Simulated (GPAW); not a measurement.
Entries from a set of simulations; values are calculated unless marked as measured.

```json
{"subject": "Ballistic transport through a Pd chain with one Pt atom in line, cheap and dear", "lattice_ang": [[9.0, 0.0, 0.0], [0.0, 9.0, 0.0], [0.0, 0.0, 37.3856]], "atoms": [["Pd", 0.5, 0.5, 0.0334], ["Pd", 0.5, 0.5, 0.1003], ["Pd", 0.5, 0.5, 0.1672], ["Pd", 0.5, 0.5, 0.234], ["Pd", 0.5, 0.5, 0.3009], ["Pd", 0.5, 0.5, 0.3678], ["Pd", 0.5, 0.5, 0.4347], ["Pt", 0.5, 0.5, 0.5], ["Pd", 0.5, 0.5, 0.5653], ["Pd", 0.5, 0.5, 0.6322], ["Pd", 0.5, 0.5, 0.6991], ["Pd", 0.5, 0.5, 0.766], ["Pd", 0.5, 0.5, 0.8328], ["Pd", 0.5, 0.5, 0.8997], ["Pd", 0.5, 0.5, 0.9666]], "method": "GPAW LCAO, PAW setups; Landauer transmission from Green's functions with principal layers (ASE), zero bias (and 1 further level or step)", "program": "GPAW 26.7.0", "settings_of_one_run": "DZP basis, PBE, grid spacing 0.2 Å, smearing width 0.1 eV, energies (-3, 3, 0.075) eV, broadening 0.0001 eV, 1×1×2 SCF mesh, 9 k-points along the leads, period 12.5 Å, temperature 300 K, bias (0.1, 0.2, 0.5, 1, 1.5, 2) V", "cost": "6 runs, 28 min in all on 1 thread of Intel Xeon Platinum 8488C (Sapphire Rapids), shared host (the runs of this entry)", "notes": "The geometry was built from estimated bond lengths and not relaxed, so the numbers describe this model structure. The run had no spin polarisation, so a magnetic state, which chains and small molecules with open shells often have, wasn’t tested. Spin-orbit coupling is left out, which matters for the heavy atoms here. The currents use the zero-bias T(E) throughout, which holds only while the bias is small against the distance to the nearest feature. Within about eight thermal energies of the Fermi level ln T(E) bends sharply from one computed energy to the next, or the lead’s channel count changes, so the thermal averages, above all the thermopower, rest on an interpolation that may be rough.", "results": {"conductance": "3.27 G₀", "transmission_at_the_fermi_level_mean_of_the_spins": "3.38"}}
```

[Logs are printed without paths, hosts, clocks, repeated set-up lines and the standing remarks that a program may print on its own settings, such as how far it seeks lower states.]

[Hosts, paths, dates, database ids (printed as entryN), source tags and the programs' standing remarks are cut or masked in the printed files.]
